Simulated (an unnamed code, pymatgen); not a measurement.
## Indexing a powder pattern

A single-phase powder gives the lines below with neutrons of λ = 2.0775 Å (absorption by Ir left out). It contains Ir, Sr and S. Its calculated density is 5.02 g/cm³.

Calculated pattern (pymatgen): kinematic powder neutron diffraction, constant wavelength, bound coherent scattering lengths of natural elements, Lorentz factor 1/(sin² θ cos θ), nuclear scattering alone, no thermal factor. Listed are lines of intensity 1 or more between 0° and 85°.

2θ in degrees (relative intensity): 15.711 (40), 27.044 (12), 35.320 (98), 36.870 (88), 48.203 (44), 48.413 (44), 49.416 (20), 53.130 (100), 55.761 (15), 60.615 (5.9), 62.370 (47), 65.421 (70), 66.282 (14), 74.544 (46), 74.707 (91), 78.332 (11), 78.462 (58), 80.639 (9.2), 81.752 (6.8), 84.798 (1.9)

Q: What are the crystal system, the lattice parameters and the possible space groups?

The lines index on tetragonal axes, where 1/d² = (h² + k²)/a² + l²/c². Least squares over the listed lines gives 1/a² = 0.046339 and 1/c² = 0.004328 Å⁻².

| 2θ (°) | 1/d² obs | hkl | 1/d² calc |
| --- | --- | --- | --- |
| 15.711 | 0.01731 | 002 | 0.01731 |
| 27.044 | 0.05067 | 101 | 0.05067 |
| 35.320 | 0.08529 | 103 | 0.08529 |
| 36.870 | 0.09268 | 110 | 0.09268 |
| 48.203 | 0.15454 | 105 | 0.15454 |
| 48.413 | 0.15581 | 006 | 0.15581 |
| 49.416 | 0.16193 | 114 | 0.16193 |
| 53.130 | 0.18536 | 200 | 0.18535 |
| 55.761 | 0.20267 | 202 | 0.20267 |
| 60.615 | 0.23602 | 211 | 0.23602 |
| 62.370 | 0.24849 | 116 | 0.24849 |
| 65.421 | 0.27064 | 213 | 0.27065 |
| 66.282 | 0.27700 | 008 | 0.27700 |
| 74.544 | 0.33990 | 215 | 0.33990 |
| 74.707 | 0.34117 | 206 | 0.34117 |
| 78.332 | 0.36967 | 118 | 0.36968 |
| 78.462 | 0.37070 | 220 | 0.37071 |
| 80.639 | 0.38802 | 222 | 0.38802 |
| 81.752 | 0.39691 | 109 | 0.39692 |
| 84.798 | 0.42138 | 301 | 0.42137 |

Cell: a = 4.6455 Å, c = 15.2002 Å; volume 328.0 Å³.

All indices obey h+k+l=2n, so the lattice is body-centred (I). The space group sets no further condition on zones or rows. Absences alone leave I4, I-4, I4/m, I422, I4mm, I-4m2, I-42m and I4/mmm; intensities must choose among them.

The cell's mass is ρV/1.6605 = 991 u, which 2 × Sr2IrS4 (495.72 u each) matches.

The structure behind the pattern is Sr₂IrS₄ in I4/mmm (no. 139):

```
site  atom  x    y       z
  2a    Ir  0    0       0
  4e    Sr  0    0  0.3561
  4e     S  0    0  0.1635
  4c     S  0  1/2       0
```

The structure is made up (other elements in a known structure type) and was relaxed with DFT (PBE) in that symmetry; it need not be stable.

Wall times of the underlying runs (Sr2IrS4), all on 4 threads of Arm Neoverse V2, shared host:

| program | run | level | atoms | k-mesh | cutoff | wall time |
| --- | --- | --- | --- | --- | --- | --- |
| pymatgen | neutron powder pattern | – | – | – | – | 1.1 s |
| unnamed code | cell relaxation | PBE | 7 | 8×8×8 | 420 eV | 25 s |

[Logs are printed without paths, hosts, clocks, repeated set-up lines and the standing remarks that a program may print on its own settings, such as how far it seeks lower states.]

[A formula made up here can match a known compound.]
